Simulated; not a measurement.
# Hybrid functionals on H-capped Ge nanowire along [111] (84 atoms), part 2 of 3

Aim: see how levels and forces of H-capped Ge nanowire along [111] (84 atoms) change from semilocal to hybrid functionals, and at what cost.

Kohn-Sham DFT, PBE, PAW (set soft_2), plane waves.

The cell: 46 Ge and 38 H. The Brillouin zone is sampled at Γ only, in a cell whose periodic width is 10 Å.

So far. Step 3 (Functional HSE06): Forces differ from the reference by 83 meV/Å r.m.s., 19 % of their size; the gap by +0.71 eV. It took 15 min and 20 cycles; the reference's time can't be set against it, since the two runs asked for unlike analyses.

In doubt: a hybrid run on one k-point (step 3), which bears on gaps, levels and energies.

## (4) Functional r2SCAN (500 eV)

The meta-GGA r2SCAN uses the kinetic energy density as well as the density and its gradient. Besides, the cutoff goes from 420 to 500 eV.

This step: Kohn-Sham DFT, r2SCAN, PAW (set soft_2), plane waves.

input.yaml reads:

```yaml
crystal:
  lattice:
    - [19.5001, 0.0, 0.0]
    - [0.0, 21.12447, 0.0]
    - [0.0, 0.0, 9.79994]
  atoms:
    [... the 84 atom lines of step 2 ...]
kpoints:
  mp_grid: { grid: [1, 1, 1] }
hamiltonian:
  xc: r2scan
scf:
  occupations: { method: fermi_dirac, width: 0.025 }
output:
  forces: true
  populations: true
  dos:
    method: { smearing: { sigma: 0.08 } }
    de: 0.1
    projected:
      site_lists:
        Ge: [Ge]
        H: [H]
        wire: [0, 1, 2, 3, 4, 5, 6, 7, 8, 9, 10, 11, 12, 13, 14, 15, 16, 17, 18, 19, 20, 21, 22, 23, 24, 25, 26, 27, 28, 29, 30, 31, 32, 33, 34, 35, 36, 37, 38, 39, 40, 41, 42, 43, 44, 45]
        hydrogen: [46, 47, 48, 49, 50, 51, 52, 53, 54, 55, 56, 57, 58, 59, 60, 61, 62, 63, 64, 65, 66, 67, 68, 69, 70, 71, 72, 73, 74, 75, 76, 77, 78, 79, 80, 81, 82, 83]
  eigenvalues: true
```

Run with:

```sh
dft run input.yaml --threads 4 --pin off --max-ram 15872MiB --backend cpu --events-out ev --progress --plain --runs-dir out
```

Numbers of over 12 decimals in the logs are rounded to 6 here.

Log:

```text
[...]
Crystal: 84 atoms, lattice volume = 4036.882 Å³
Basis set: ecut = 500 eV, 102529 PW (Γ), exchange–correlation on 576×640×288 points (64 copies of the dense FFT grid, shifted against one another)
Bands: 425, of which v1, the nominal top of the filled ones, is band 341 counted from 1 (340 counted from 0)
Symmetry: 1 space group operations
[...]
k-points: 1
[...]
SCF iter   1: F=—  HF=-198529.800432 eV  |F-HF|=—  |Δ(HF+E_count)|=         —  Δρ=3.68e-3  dr2=3.42e-1  dr2_τ=2.37e-1  ethr=1.77e-3  ⟨swp⟩=6.0  Hψ=1636  notcnv=0  defer=51
[...]
SCF iter   9: F=—  HF=-198529.436305 eV  |F-HF|=—  |Δ(HF+E_count)|=   5.31e-6  Δρ=1.94e-6  dr2=3.97e-7  dr2_τ=3.85e-9  ethr=2.39e-10  ⟨swp⟩=3.0  Hψ=512  notcnv=0  defer=80
SCF iter  10: F=-198529.436306 eV  HF=-198529.436306 eV  |F-HF|=1.35e-7  |Δ(HF+E_count)|=   8.84e-7  Δρ=8.03e-7  dr2=2.40e-8  dr2_τ=5.34e-10  ethr=1.47e-11  ⟨swp⟩=19.0  Hψ=2269  notcnv=0
SCF 1 converged in 10 iterations: F = -198529.436306 eV  dr2 = 2.40e-8
[...]
SCF converged after 10 iterations
Free energy (F): -198529.436306 eV
[...]
Internal energy: -198529.436306 eV  (E = F + TS)
E sigma→0 (E₀):  -198529.436306 eV
Fermi energy:    -0.308162 eV
[...]
Σ components = -198529.436306   (vs F -198529.436306, Δ=0.00e0)
--- Forces (eV/Å), atoms counted from 1 ---
  atom   1  Ge    -0.19718281    -0.44521445    -0.01166669
  atom   2  Ge     0.15466945     0.30409861    -0.03984157
  atom   3  Ge    -0.31289877    -0.36740132     0.17995013
  atom   4  Ge     0.01108507     0.10965749    -0.19429000
[...]
atom  84  H      0.35199167    -0.08030990     0.15575853
  max |Σ_I F_I| component: 9.62e-5 eV/Å
--- Band table (eV) ---
[...]
--- Löwdin populations: 84 sites ---
  site symbol       q [e]
     0     Ge     13.9137
     1     Ge     13.9829
     2     Ge     13.9877
[...]
83      H      1.0349
  spilling = 0.003627 (of n_electrons = 682.000000)
```

The job ended after 2.1 min (4 threads of Arm Neoverse V2, shared host; peak memory 10 GiB; 8.3 min of CPU time).

Forces differ from the reference by 101 meV/Å r.m.s., 23 % of their size; the gap by +0.32 eV. It took 2.1 min and 10 cycles; the reference's time can't be set against it, since the two runs asked for unlike analyses.

## (5) Functional LDA

LDA has no gradient correction and tends to overbind.

This step: Kohn-Sham DFT, LDA, PAW (set soft_2), plane waves.

Edit input.yaml of step 4 so:

```diff
@@ -10,3 +10,3 @@
 hamiltonian:
-  xc: r2scan
+  xc: lda
 scf:
```

Log:

```text
[...]
Crystal: 84 atoms, lattice volume = 4036.882 Å³
Basis set: ecut = 420 eV, 78867 PW (Γ)
Bands: 425, of which v1, the nominal top of the filled ones, is band 341 counted from 1 (340 counted from 0)
Symmetry: 1 space group operations
[...]
k-points: 1
[...]
SCF iter   1: F=—  HF=-194503.017113 eV  |F-HF|=—  |Δ(HF+E_count)|=         —  Δρ=4.74e-3  dr2=9.57e-1  ethr=1.77e-3  ⟨swp⟩=6.0  Hψ=1606  notcnv=0  defer=47
[...]
SCF iter   9: F=—  HF=-194502.743353 eV  |F-HF|=—  |Δ(HF+E_count)|=   2.30e-7  Δρ=2.23e-6  dr2=5.02e-7  ethr=3.37e-10  ⟨swp⟩=2.0  Hψ=434  notcnv=0  defer=80
SCF iter  10: F=-194502.743353 eV  HF=-194502.743353 eV  |F-HF|=4.77e-8  |Δ(HF+E_count)|=   2.86e-8  Δρ=1.02e-6  dr2=9.75e-8  ethr=1.47e-11  ⟨swp⟩=13.0  Hψ=2172  notcnv=0
SCF 1 converged in 10 iterations: F = -194502.743353 eV  dr2 = 9.75e-8
[...]
SCF converged after 10 iterations
Free energy (F): -194502.743353 eV
[...]
Internal energy: -194502.743353 eV  (E = F + TS)
E sigma→0 (E₀):  -194502.743353 eV
Fermi energy:    -0.528778 eV
[...]
Σ components = -194502.743353   (vs F -194502.743353, Δ=0.00e0)
--- Forces (eV/Å), atoms counted from 1 ---
  atom   1  Ge    -0.18468306    -0.17524799     0.05168142
  atom   2  Ge     0.14424191     0.28785409    -0.01110219
  atom   3  Ge    -0.29319818    -0.33569765     0.15697173
  atom   4  Ge     0.00917750     0.09350258    -0.16850472
[...]
atom  84  H      0.42582625    -0.17043068     0.18944707
  max |Σ_I F_I| component: 9.65e-4 eV/Å
--- Band table (eV) ---
[...]
--- Löwdin populations: 84 sites ---
  site symbol       q [e]
     0     Ge     13.9544
     1     Ge     13.9792
     2     Ge     13.9887
[...]
83      H      1.0057
  spilling = 0.003075 (of n_electrons = 682.000000)
```

Wall time 51 s (4 threads); peak memory 4.2 GiB.

Forces differ from the reference by 105 meV/Å r.m.s., 24 % of their size; the gap by -0.12 eV.

## (6) Functional PBEsol

PBEsol restores the gradient expansion of exchange for slowly varying densities and usually gives shorter bonds in solids than PBE.

This step: Kohn-Sham DFT, PBEsol, PAW (set soft_2), plane waves.

Edit input.yaml of step 5 so:

```diff
@@ -10,3 +10,3 @@
 hamiltonian:
-  xc: lda
+  xc: pbesol
 scf:
```

Log:

```text
[...]
Crystal: 84 atoms, lattice volume = 4036.882 Å³
Basis set: ecut = 420 eV, 78867 PW (Γ), exchange–correlation on 270×288×144 points (8 copies of the dense FFT grid, shifted against one another)
Bands: 425, of which v1, the nominal top of the filled ones, is band 341 counted from 1 (340 counted from 0)
Symmetry: 1 space group operations
[...]
k-points: 1
[...]
SCF iter   1: F=—  HF=-196244.051749 eV  |F-HF|=—  |Δ(HF+E_count)|=         —  Δρ=2.49e-3  dr2=3.57e-1  ethr=1.77e-3  ⟨swp⟩=6.0  Hψ=1606  notcnv=0  defer=49
[...]
SCF iter   9: F=—  HF=-196243.992382 eV  |F-HF|=—  |Δ(HF+E_count)|=   8.12e-7  Δρ=2.36e-6  dr2=4.81e-7  ethr=4.13e-10  ⟨swp⟩=2.0  Hψ=436  notcnv=0  defer=80
SCF iter  10: F=-196243.992382 eV  HF=-196243.992382 eV  |F-HF|=6.55e-8  |Δ(HF+E_count)|=   2.59e-7  Δρ=9.31e-7  dr2=4.09e-8  ethr=1.47e-11  ⟨swp⟩=14.0  Hψ=2127  notcnv=0
SCF 1 converged in 10 iterations: F = -196243.992382 eV  dr2 = 4.09e-8
[...]
SCF converged after 10 iterations
Free energy (F): -196243.992382 eV
[...]
Internal energy: -196243.992382 eV  (E = F + TS)
E sigma→0 (E₀):  -196243.992382 eV
Fermi energy:    -0.336430 eV
[...]
Σ components = -196243.992382   (vs F -196243.992382, Δ=0.00e0)
--- Forces (eV/Å), atoms counted from 1 ---
  atom   1  Ge    -0.19146692    -0.26445752     0.03161662
  atom   2  Ge     0.15405669     0.29737332    -0.01238633
  atom   3  Ge    -0.29416936    -0.34803579     0.15304675
  atom   4  Ge     0.01542590     0.09566840    -0.17105726
[...]
atom  84  H      0.49848101    -0.19330246     0.21665551
  max |Σ_I F_I| component: 1.01e-5 eV/Å
--- Band table (eV) ---
[...]
--- Löwdin populations: 84 sites ---
  site symbol       q [e]
     0     Ge     13.9399
     1     Ge     13.9834
     2     Ge     13.9897
[...]
83      H      1.0156
  spilling = 0.003224 (of n_electrons = 682.000000)
```

It took 51 s on 4 threads; peak memory 4.6 GiB; 3.3 min of CPU time.

Forces differ from the reference by 64 meV/Å r.m.s., 15 % of their size; the gap by -0.045 eV.

## (7) Other settings

Changed here: hamiltonian.dispersion = "d3bjatm" and hamiltonian.pseudopotentials.kind = "nc".

This step: Kohn-Sham DFT, PBE+D3(BJ) with three-body term, norm-conserving pseudopotentials, plane waves.

Edit input.yaml of step 6 so:

```diff
@@ -10,3 +10,5 @@
 hamiltonian:
-  xc: pbesol
+  xc: pbe
+  dispersion: d3bjatm
+  pseudopotentials: { kind: nc }
 scf:
```

Log:

```text
[...]
Crystal: 84 atoms, lattice volume = 4036.882 Å³
Basis set: ecut = 1061.244064 eV, 316899 PW (Γ), exchange–correlation on 432×450×216 points (8 copies of the dense FFT grid, shifted against one another)
Bands: 425, of which v1, the nominal top of the filled ones, is band 341 counted from 1 (340 counted from 0)
Symmetry: 1 space group operations
[...]
k-points: 1
[...]
SCF iter   1: F=—  HF=-112419.657616 eV  |F-HF|=—  |Δ(HF+E_count)|=         —  Δρ=3.26e-2  dr2=3.75e1  ethr=3.10e-3  ⟨swp⟩=7.0  Hψ=1406  notcnv=0  defer=43
[...]
SCF iter  11: F=—  HF=-112408.034988 eV  |F-HF|=—  |Δ(HF+E_count)|=   1.19e-6  Δρ=3.37e-6  dr2=4.85e-7  ethr=3.66e-10  ⟨swp⟩=2.0  Hψ=456  notcnv=0  defer=80
SCF iter  12: F=-112408.034988 eV  HF=-112408.034988 eV  |F-HF|=2.16e-8  |Δ(HF+E_count)|=   2.46e-7  Δρ=1.36e-6  dr2=9.75e-8  ethr=1.47e-11  ⟨swp⟩=65.0  Hψ=3116  notcnv=0
SCF 1 converged in 12 iterations: F = -112408.034988 eV  dr2 = 9.75e-8
SCF converged after 12 iterations
the last check of whether an eigenvalue changes by more than its tolerance under the output density was not made (no_room)
Free energy (F): -112408.034988 eV
[...]
Internal energy: -112408.034988 eV  (E = F + TS)
E sigma→0 (E₀):  -112408.034988 eV
Fermi energy:    -0.036981 eV
[...]
Σ components = -112408.034988   (vs F -112408.034988, Δ=0.00e0)
--- Forces (eV/Å), atoms counted from 1 ---
  atom   1  Ge    -0.17861070    -0.36974520     0.00269525
  atom   2  Ge     0.17614495     0.32850745    -0.02272550
  atom   3  Ge    -0.27610791    -0.35405874     0.16270299
  atom   4  Ge     0.04159365     0.11410217    -0.18725745
[...]
atom  84  H      0.53875072    -0.21541177     0.24017614
  max |Σ_I F_I| component: 3.65e-4 eV/Å
--- Band table (eV) ---
[...]
--- Löwdin populations: 84 sites ---
  site symbol       q [e]
     0     Ge     13.9099
     1     Ge     13.9809
     2     Ge     13.9863
[...]
83      H      1.0396
  spilling = 0.003591 (of n_electrons = 682.000000)
```

It took 4.5 min on 4 threads; peak memory 13 GiB.

The program notes that it cut back its work space to fit the memory limit.

Forces differ from the reference by 26 meV/Å r.m.s., 6.0 % of their size. It took 4.5 min and 12 cycles; the reference's time can't be set against it, since the two runs asked for unlike analyses.

## (8) All settings compared

Each row is set against the plane-wave reference (Kohn-Sham DFT, PBE, PAW (set soft_2), plane waves; r.m.s. force component 0.433 eV/Å). Times are for 4 threads of Arm Neoverse V2, shared host. The reference's time includes grids, which some other runs skip.

```csv
run,"Δ force, r.m.s. (meV/Å)",share of r.m.s. force (%),Δ gap (eV),cycles,time,host memory (GiB)
reference,-,-,-,10,60 s,4.6
functional HSE06,82.7,19.1,0.706,20,15 min,12
functional r2SCAN (500 eV),101,23.3,0.322,10,2.1 min,10.0
functional LDA,105,24.3,-0.122,10,51 s,4.2
functional PBEsol,63.7,14.7,-0.0448,10,51 s,4.6
hamiltonian.dispersion = "d3bjatm" and hamiltonian.pseudopotentials.kind = "nc",25.9,5.97,0.0025,12,4.5 min,13
```

## (9) The reference in detail

With the settings judged, the reference run is read for its physics.

Length of the force by element:

```csv
element,coordination,atoms,mean length of the force (eV/Å),spread,least,most
Ge,all,46,0.666,0.404,0.110,2.16
H,all,38,0.609,0.375,0.0689,1.86
```

Löwdin charges by element (they lack the spilled electrons, 0.027 e an atom on average):

```csv
element,coordination,atoms,mean charge (e),spread,least,most
Ge,all,46,0.0748,0.0574,0.0067,0.177
H,all,38,-0.03,0.0045,-0.0386,-0.0218
```

Charge against the make-up of the first shell:

```csv
Ge neighbours of Ge,atoms,mean charge (e)
2,10,0.166
3,18,0.085
4,18,0.014
```

By region:

```csv
region,atoms,mean length of the force (eV/Å)
wire,46,0.666
hydrogen,38,0.609
```

States in the cell by windows of 1 eV, zero at the Fermi level; the larger projections on atomic orbitals stand beside the total:

```csv
from (eV),to (eV),total,wire,Ge p,H s,hydrogen,Ge s
-10,-9,9.7,7.6,2.1,2.0,2.0,5.4
-9,-8,15.0,11.7,4.0,3.1,3.1,7.7
-8,-7,13.5,11.3,4.7,2.0,2.0,6.6
-7,-6,10.0,7.5,4.0,2.4,2.4,3.5
-6,-5,13.9,8.6,7.7,5.0,5.0,0.9
-5,-4,36.9,25.6,24.1,10.8,10.8,1.5
-4,-3,32.4,27.4,26.4,4.7,4.7,1.0
-3,-2,34.8,31.3,30.7,3.2,3.2,0.6
-2,-1,10.9,9.9,9.5,1.0,1.0,0.4
-1,0,0.9,0.8,0.8,0.0,0.0,0.0
0,1,0.7,0.6,0.3,0.0,0.0,0.3
1,2,37.1,31.5,19.8,2.6,2.6,11.7
2,3,37.9,27.9,21.5,4.9,4.9,6.3
3,4,51.5,26.9,23.7,5.9,5.9,3.2
```

The curve was stored every 0.100 eV, coarse against its broadening of 0.08 eV, so these counts are rough.

Between -26 and -10 eV lie 504 more states.

The levels nearest the highest filled one (over half full), pooled over k-points and spins:

```csv
level less the highest filled one (eV),occupation
-0.948,2
-0.771,2
-0.686,2
-0.600,2
-0.537,2
0,2
2.03,0
2.16,0
2.17,0
2.21,0
2.37,0
2.38,0
```

(Part 2 of 3 ends here.)

[Logs are printed without paths, hosts, clocks, repeated set-up lines and the standing remarks that a program may print on its own settings, such as how far it seeks lower states.]

[Hosts, paths, dates, database ids (printed as entryN), source tags and the programs' standing remarks are cut or masked in the printed files.]
